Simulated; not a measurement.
The system is armchair BP nanoribbon (N = 7, H edges).

The structure is that after relaxation.

The cell holds 18 atoms: 7 B, 7 P and 4 H. Its edges and angles: a = 19.055 Å, b = 7.000 Å, c = 5.361 Å, α = 90.0°, β = 90.0°, γ = 90.0°. Vacuum lies along a and b. The structure's axis is c.

```xyz
18
Lattice="19.0550 0.0000 0.0000 0.0000 7.0000 0.0000 0.0000 0.0000 5.3607" Properties=species:S:1:pos:R:3
B     4.6239    3.5000   -0.0280
B     7.8980    3.5000   -0.0045
B    11.1570    3.5000   -0.0045
B    14.4311    3.5000   -0.0280
P     4.6988    3.5000    1.7619
P     7.9031    3.5000    1.8105
P    11.1519    3.5000    1.8105
P    14.3562    3.5000    1.7619
H     3.5180    3.5000    2.5296
H    15.5370    3.5000    2.5296
B     6.2835    3.5000    2.6792
B     9.5275    3.5000    2.6825
B    12.7715    3.5000    2.6792
P     6.2698    3.5000    4.5015
P     9.5275    3.5000    4.4908
P    12.7852    3.5000    4.5015
H     3.6020    3.5000    4.7163
H    15.4530    3.5000    4.7163
```

Method: DFT PBE, plane waves, PAW; relaxation at a fixed period. Run with stretch 0.96, cutoff 420 eV, 1×1×12 k-mesh, Fermi-Dirac occupations, smearing width 0.05 eV, PAW set soft 2. Values taken over the cell's volume include its vacuum.

Question: Predict the electronic bands.

The 60 valence electrons fill 30 bands exactly, which allows a gap. The path shows a direct gap of 1.30 eV (valence top at Γ, conduction bottom at Γ).

The electronic bands at the labelled points (eV, zero at the Fermi level):

```csv
point,band 27,band 28,band 29,band 30,band 31,band 32,band 33,band 34
Γ,-1.95,-1.16,-0.78,-0.65,0.65,0.76,1.04,2.05
halfway,-2.20,-1.86,-1.69,-1.29,1.05,1.51,1.83,2.40
Z,-2.87,-2.27,-2.10,-1.70,1.12,1.67,2.04,2.79
```

Measured cost: 73 s on 4 threads of Arm Neoverse V1, shared host (relaxation of atoms and bands, PBE, B7P7H4, 18 atoms, k-mesh 1×1×12, cutoff 420 eV).

[Logs are printed without paths, hosts, clocks, repeated set-up lines and the standing remarks that a program may print on its own settings, such as how far it seeks lower states.]

[Hosts, paths, dates, database ids (printed as entryN), source tags and the programs' standing remarks are cut or masked in the printed files.]
